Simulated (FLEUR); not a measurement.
**Collinear magnetic orders of B20 CrGe a0p94 with FLEUR**

Wanted: the moments of B20 CrGe a0p94 and the energy of each order that was tried.

Program: FLEUR MaX-R8.1. Level of theory: PBE; all-electron FLAPW, Dirac cores, scalar-relativistic bands. Results are calculated unless marked as measured.

This is a report of a sequence of runs, with most program output left out.

### Step 1. Starting point

The structure is cubic, space group P2_13 (No. 198). The conventional cell has a = 4.512 Å, b = 4.512 Å, c = 4.512 Å, α = 90.00°, β = 90.00°, γ = 90.00°. Cr has 4 Ge at 2.25 to 2.38 Å nearest. Nearest to Ge lie 4 Cr at 2.25 to 2.38 Å. measured B20 cell, lattice constant scaled by 0.94, positions kept. Farther neighbours are not listed.

Structure file:

```cif
data_structure
_symmetry_space_group_name_H-M 'P2_13'
_symmetry_Int_Tables_number 198
_cell_length_a 4.5120
_cell_length_b 4.5120
_cell_length_c 4.5120
_cell_angle_alpha 90.000
_cell_angle_beta 90.000
_cell_angle_gamma 90.000
_cell_volume 91.86
loop_
_atom_site_label
_atom_site_type_symbol
_atom_site_symmetry_multiplicity
_atom_site_Wyckoff_symbol
_atom_site_fract_x
_atom_site_fract_y
_atom_site_fract_z
_atom_site_occupancy
Cr1 Cr 4 a 0.13500 0.13500 0.13500 1
Ge1 Ge 4 a 0.84700 0.84700 0.84700 1
```

The cell is a made-up one and need not be a known phase.

### Step 2. Start 1: ferro ++++

The parallel start comes first: it shows whether parallel moments hold.

inpgen writes inp.xml from crystal.txt; cutoffs, mixing, functional, smearing and local orbitals are then set in the file. The k list default-1 (kpts.xml, not shown) is a Γ-centred 10×10×10 mesh; where the ranks do not divide the number of points, some are split in two of half the weight.

inp.xml reads:

```
<?xml version="1.0" encoding="UTF-8" standalone="no"?>
<fleurInput fleurInputVersion="0.39">
   <comment>
      CrGe
   </comment>
   <calculationSetup>
      <cutoffs Kmax="3.96" Gmax="11.9" GmaxXC="11.9" numbands="0"/>
      <scfLoop itmax="90" minDistance="0.00002" maxIterBroyd="15" imix="Anderson" alpha="0.05" precondParam="0.0" spinf="2.0" sdNocoIR="T"/>
      <coreElectrons ctail="T" frcor="F" kcrel="0" coretail_lmax="0"/>
      <xcFunctional name="pbe" relativisticCorrections="F"/>
      <magnetism jspins="2"/>
      <soc l_soc="F" theta="0.0" phi="0.0" spav="F"/>
      <expertModes spex="0" secvar="F"/>
      <geometryOptimization l_f="F" forcealpha="1.0" forcemix="BFGS" epsdisp="0.00001" epsforce="0.00001"/>
      <ldaU l_linMix="F" mixParam="0.05" spinf="1.0"/>
   </calculationSetup>
   <cell>
      <bzIntegration valenceElectrons="112.0" mode="hist" fermiSmearingEnergy="0.00183747">
         <kPointListSelection listName="default-1"/>
         <xi:include xmlns:xi="http://www.w3.org/2001/XInclude" href="kpts.xml"> </xi:include>
      </bzIntegration>
      <xi:include xmlns:xi="http://www.w3.org/2001/XInclude" href="sym.xml"> </xi:include>
      <bulkLattice scale="1.0">
         <bravaisMatrix>
            <row-1>    8.5264442741951996     0.0000000000000000     0.0000000000000000</row-1>
            <row-2>    0.0000000000000000     8.5264442741951996     0.0000000000000000</row-2>
            <row-3>    0.0000000000000000     0.0000000000000000     8.5264442741951996</row-3>
         </bravaisMatrix>
      </bulkLattice>
   </cell>
   <atomSpecies>
      <species name="Chromium (1.000" element="Cr" atomicNumber="24">
         <mtSphere radius="2.07" gridPoints="685" logIncrement="0.018"/>
         <atomicCutoffs lmax="8" lnonsphr="6"/>
         <electronConfig flipSpins="F">
            <coreConfig>(1s1/2) (2s1/2) (2p1/2) (2p3/2)</coreConfig>
            <valenceConfig>(3s1/2) (3p1/2) (3p3/2) (4s1/2) (3d3/2) (3d5/2)</valenceConfig>
            <stateOccupation state="(4s1/2)" spinUp="0.5" spinDown="0.5"/>
            <stateOccupation state="(3d3/2)" spinUp="1.0" spinDown="1.0"/>
            <stateOccupation state="(3d5/2)" spinUp="2.0" spinDown="1.0"/>
         </electronConfig>
         <energyParameters s="4" p="4" d="3" f="4"/>
         <lo type="SCLO" l="0" n="3" eDeriv="0"/>
         <lo type="SCLO" l="1" n="3" eDeriv="0"/>
      </species>
      <species name="Germanium (Ge)" element="Ge" atomicNumber="32">
         <mtSphere radius="2.07" gridPoints="685" logIncrement="0.018"/>
         <atomicCutoffs lmax="8" lnonsphr="6"/>
         <electronConfig flipSpins="F">
            <coreConfig>(1s1/2) (2s1/2) (2p1/2) (2p3/2) (3s1/2) (3p1/2) (3p3/2)</coreConfig>
            <valenceConfig>(4s1/2) (3d3/2) (3d5/2) (4p1/2) (4p3/2)</valenceConfig>
            <stateOccupation state="(4p1/2)" spinUp="0.333333" spinDown="0.333333"/>
            <stateOccupation state="(4p3/2)" spinUp="0.666667" spinDown="0.666667"/>
         </electronConfig>
         <energyParameters s="4" p="4" d="3" f="4"/>
      </species>
   </atomSpecies>
   <atomGroups>
      <atomGroup species="Chromium (1.000">
         <relPos label="                   1">.1350000000 .1350000000 .1350000000</relPos>
         <relPos label="                   2">.3650000000 -.1350000000 -.3650000000</relPos>
         <relPos label="                   3">-.1350000000 -.3650000000 .3650000000</relPos>
         <relPos label="                   4">-.3650000000 .3650000000 -.1350000000</relPos>
         <force calculate="T" relaxXYZ="TTT"/>
      </atomGroup>
      <atomGroup species="Germanium (Ge)">
         <relPos label="                   5">-.1530000000 -.1530000000 -.1530000000</relPos>
         <relPos label="                   6">-.3470000000 .1530000000 .3470000000</relPos>
         <relPos label="                   7">.1530000000 .3470000000 -.3470000000</relPos>
         <relPos label="                   8">.3470000000 -.3470000000 .1530000000</relPos>
         <force calculate="T" relaxXYZ="TTT"/>
      </atomGroup>
   </atomGroups>
   <output dos="F" band="F" slice="F">
      <bandDOS minEnergy="-.5*Htr" maxEnergy="0.5*Htr" sigma="0.015" storeEVData="T"/>
      <plotting iplot="0" polar="F">
         <plot TwoD="T" vec1="  1.0  0.0  0.0" vec2="  0.0  1.0  0.0" vec3="  0.0  0.0  1.0" zero="  0.0  0.0  0.0" file="plot"/>
      </plotting>
      <moessbauerParams electricFieldGradient="F" isomerShift="F" coreHyperfine="F" valenceHyperfine="F"/>
   </output>
</fleurInput>
```

crystal.txt reads:

```
CrGe
&input film=F cartesian=F /
4.51200000000  0.00000000000  0.00000000000
0.00000000000  4.51200000000  0.00000000000
0.00000000000  0.00000000000  4.51200000000
1.8897261246
1.0 1.0 1.0

8
24 0.13500000000  0.13500000000  0.13500000000 : 1.000
24 0.36500000000  0.86500000000  0.63500000000 : 1.000
24 0.86500000000  0.63500000000  0.36500000000 : 1.000
24 0.63500000000  0.36500000000  0.86500000000 : 1.000
32 0.84700000000  0.84700000000  0.84700000000
32 0.65300000000  0.15300000000  0.34700000000
32 0.15300000000  0.34700000000  0.65300000000
32 0.34700000000  0.65300000000  0.15300000000

&kpt div1=10 div2=10 div3=10 gamma=T /
```

Launch:

```console
$ OMP_NUM_THREADS=1 inpgen -f crystal.txt > inpgen.log  # inp.xml is then edited as shown
$ OMP_NUM_THREADS=1 mpirun -n 4 fleur_MPI > fleur.log
```

The job ended after 16 min (4 MPI ranks of Intel Xeon Platinum 8375C at 2.90GHz (Ice Lake), shared host; peak memory 0.48 GiB).

The spin moment in the muffin-tin sphere vanishes on all atoms.

Read from the output:

| Property | Result |
| --- | --- |
| free energy | -342858.1863 eV |
| program's band gap on this mesh (in a metal only a level spacing) | 0.001728 eV |
| final state | non-magnetic |

After 61 cycles the seed has died away: no moment is left.

### Step 3. Order 2, typed as antiferro +-+-

Another pattern of signs weighs the neighbour shells otherwise.

inp.xml, as its differences from that of step 2:

```diff
@@ -45,2 +45,16 @@
       </species>
+      <species name="Chromium (-1.000" element="Cr" atomicNumber="24">
+         <mtSphere radius="2.07" gridPoints="685" logIncrement="0.018"/>
+         <atomicCutoffs lmax="8" lnonsphr="6"/>
+         <electronConfig flipSpins="F">
+            <coreConfig>(1s1/2) (2s1/2) (2p1/2) (2p3/2)</coreConfig>
+            <valenceConfig>(3s1/2) (3p1/2) (3p3/2) (4s1/2) (3d3/2) (3d5/2)</valenceConfig>
+            <stateOccupation state="(4s1/2)" spinUp="0.5" spinDown="0.5"/>
+            <stateOccupation state="(3d3/2)" spinUp="1.0" spinDown="1.0"/>
+            <stateOccupation state="(3d5/2)" spinUp="1.0" spinDown="2.0"/>
+         </electronConfig>
+         <energyParameters s="4" p="4" d="3" f="4"/>
+         <lo type="SCLO" l="0" n="3" eDeriv="0"/>
+         <lo type="SCLO" l="1" n="3" eDeriv="0"/>
+      </species>
       <species name="Germanium (Ge)" element="Ge" atomicNumber="32">
@@ -60,4 +74,7 @@
          <relPos label="                   1">.1350000000 .1350000000 .1350000000</relPos>
+         <relPos label="                   3">-.1350000000 -.3650000000 .3650000000</relPos>
+         <force calculate="T" relaxXYZ="TTT"/>
+      </atomGroup>
+      <atomGroup species="Chromium (-1.000">
          <relPos label="                   2">.3650000000 -.1350000000 -.3650000000</relPos>
-         <relPos label="                   3">-.1350000000 -.3650000000 .3650000000</relPos>
          <relPos label="                   4">-.3650000000 .3650000000 -.1350000000</relPos>
@@ -67,4 +84,7 @@
          <relPos label="                   5">-.1530000000 -.1530000000 -.1530000000</relPos>
+         <relPos label="                   7">.1530000000 .3470000000 -.3470000000</relPos>
+         <force calculate="T" relaxXYZ="TTT"/>
+      </atomGroup>
+      <atomGroup species="Germanium (Ge)">
          <relPos label="                   6">-.3470000000 .1530000000 .3470000000</relPos>
-         <relPos label="                   7">.1530000000 .3470000000 -.3470000000</relPos>
          <relPos label="                   8">.3470000000 -.3470000000 .1530000000</relPos>
```

crystal.txt, as its differences from that of step 2:

```diff
@@ -10,5 +10,5 @@
 24 0.13500000000  0.13500000000  0.13500000000 : 1.000
-24 0.36500000000  0.86500000000  0.63500000000 : 1.000
+24 0.36500000000  0.86500000000  0.63500000000 : -1.000
 24 0.86500000000  0.63500000000  0.36500000000 : 1.000
-24 0.63500000000  0.36500000000  0.86500000000 : 1.000
+24 0.63500000000  0.36500000000  0.86500000000 : -1.000
 32 0.84700000000  0.84700000000  0.84700000000
```

Wall time 41 min (4 MPI ranks); peak memory 1.2 GiB; 2.8 h of CPU time.

The spin moment in the muffin-tin sphere vanishes on all atoms.

This step gave:

```yaml
free_energy: -342858.1863 eV
program_s_band_gap_on_this_mesh_in_a_metal_only_a_level_spacing: 2.78e-7 eV
final_state: non-magnetic
```

It ends in the same state without moments as the first start; the 0.0018 meV a seeded atom between them is numerical noise.

### Step 4. Order 3, typed as no spin polarisation

Without spin polarisation no moment can form, so the difference from the other runs is what forming moments gains.

inp.xml, as its differences from that of step 3:

```diff
@@ -10,3 +10,3 @@
       <xcFunctional name="pbe" relativisticCorrections="F"/>
-      <magnetism jspins="2"/>
+      <magnetism jspins="1"/>
       <soc l_soc="F" theta="0.0" phi="0.0" spav="F"/>
@@ -31,3 +31,3 @@
    <atomSpecies>
-      <species name="Chromium (1.000" element="Cr" atomicNumber="24">
+      <species name="Chromium (Cr)" element="Cr" atomicNumber="24">
          <mtSphere radius="2.07" gridPoints="685" logIncrement="0.018"/>
@@ -37,19 +37,5 @@
             <valenceConfig>(3s1/2) (3p1/2) (3p3/2) (4s1/2) (3d3/2) (3d5/2)</valenceConfig>
-            <stateOccupation state="(4s1/2)" spinUp="0.5" spinDown="0.5"/>
-            <stateOccupation state="(3d3/2)" spinUp="1.0" spinDown="1.0"/>
-            <stateOccupation state="(3d5/2)" spinUp="2.0" spinDown="1.0"/>
-         </electronConfig>
-         <energyParameters s="4" p="4" d="3" f="4"/>
-         <lo type="SCLO" l="0" n="3" eDeriv="0"/>
-         <lo type="SCLO" l="1" n="3" eDeriv="0"/>
-      </species>
-      <species name="Chromium (-1.000" element="Cr" atomicNumber="24">
-         <mtSphere radius="2.07" gridPoints="685" logIncrement="0.018"/>
-         <atomicCutoffs lmax="8" lnonsphr="6"/>
-         <electronConfig flipSpins="F">
-            <coreConfig>(1s1/2) (2s1/2) (2p1/2) (2p3/2)</coreConfig>
-            <valenceConfig>(3s1/2) (3p1/2) (3p3/2) (4s1/2) (3d3/2) (3d5/2)</valenceConfig>
-            <stateOccupation state="(4s1/2)" spinUp="0.5" spinDown="0.5"/>
-            <stateOccupation state="(3d3/2)" spinUp="1.0" spinDown="1.0"/>
-            <stateOccupation state="(3d5/2)" spinUp="1.0" spinDown="2.0"/>
+            <stateOccupation state="(4s1/2)" spinUp="0.500000" spinDown="0.500000"/>
+            <stateOccupation state="(3d3/2)" spinUp="1.000000" spinDown="1.000000"/>
+            <stateOccupation state="(3d5/2)" spinUp="1.500000" spinDown="1.500000"/>
          </electronConfig>
@@ -72,9 +58,6 @@
    <atomGroups>
-      <atomGroup species="Chromium (1.000">
+      <atomGroup species="Chromium (Cr)">
          <relPos label="                   1">.1350000000 .1350000000 .1350000000</relPos>
+         <relPos label="                   2">.3650000000 -.1350000000 -.3650000000</relPos>
          <relPos label="                   3">-.1350000000 -.3650000000 .3650000000</relPos>
-         <force calculate="T" relaxXYZ="TTT"/>
-      </atomGroup>
-      <atomGroup species="Chromium (-1.000">
-         <relPos label="                   2">.3650000000 -.1350000000 -.3650000000</relPos>
          <relPos label="                   4">-.3650000000 .3650000000 -.1350000000</relPos>
@@ -84,7 +67,4 @@
          <relPos label="                   5">-.1530000000 -.1530000000 -.1530000000</relPos>
+         <relPos label="                   6">-.3470000000 .1530000000 .3470000000</relPos>
          <relPos label="                   7">.1530000000 .3470000000 -.3470000000</relPos>
-         <force calculate="T" relaxXYZ="TTT"/>
-      </atomGroup>
-      <atomGroup species="Germanium (Ge)">
-         <relPos label="                   6">-.3470000000 .1530000000 .3470000000</relPos>
          <relPos label="                   8">.3470000000 -.3470000000 .1530000000</relPos>
```

crystal.txt, as its differences from that of step 3:

```diff
@@ -9,6 +9,6 @@
 8
-24 0.13500000000  0.13500000000  0.13500000000 : 1.000
-24 0.36500000000  0.86500000000  0.63500000000 : -1.000
-24 0.86500000000  0.63500000000  0.36500000000 : 1.000
-24 0.63500000000  0.36500000000  0.86500000000 : -1.000
+24 0.13500000000  0.13500000000  0.13500000000
+24 0.36500000000  0.86500000000  0.63500000000
+24 0.86500000000  0.63500000000  0.36500000000
+24 0.63500000000  0.36500000000  0.86500000000
 32 0.84700000000  0.84700000000  0.84700000000
```

It took 2.5 min on 4 MPI ranks; peak memory 0.37 GiB; 10 min of CPU time.

Numbers from this step:

* free energy: -342858.1863 eV
* program's band gap on this mesh (in a metal only a level spacing): 0.001751 eV
* final state: non-magnetic (no spin polarisation)

It ends in the same state without moments as the first start; the 5.5e-4 meV a seeded atom between them is numerical noise.

### Step 5. Ranking

Free energies are divided by the number of seeded atoms.

Orders:

```tsv
start	final state	typed order kept	energy over the lowest (meV a seeded atom)	largest sphere moment (μB)	net moment (μB a primitive cell)	mesh matched	CPU time (s)
ferro ++++	non-magnetic	no	5.47e-4	0	9.44e-5	yes	3744
antiferro +-+-	non-magnetic	no	0.0023	0	1.52e-4	yes	9905
no spin polarisation	non-magnetic	-	0	0	0	yes	600.3
```

### Step 6. What came out

```
lowest state found       : non-magnetic (typed no spin polarisation)
largest site spin moment : 0 μB
```

**Reading.** The lowest state carries no moment above 0.15 μB, and no start kept one. Only 3 starts were tried; other patterns of signs, canted and longer-period orders were not. With 4 seeded atoms in the first cell, sign patterns within that cell may remain untried.

[Logs and program files are shortened in this print: banners, set-up blocks, solver, clock and traceback lines can be left out without a mark of their own.]

[Logs are printed without paths, hosts, clocks, repeated set-up lines and the standing remarks that a program may print on its own settings, such as how far it seeks lower states.]

[Hosts, paths, dates, database ids (printed as entryN), source tags and the programs' standing remarks are cut or masked in the printed files.]

[Where a cell is said to come from a database of computed structures, the database is the Materials Project.]
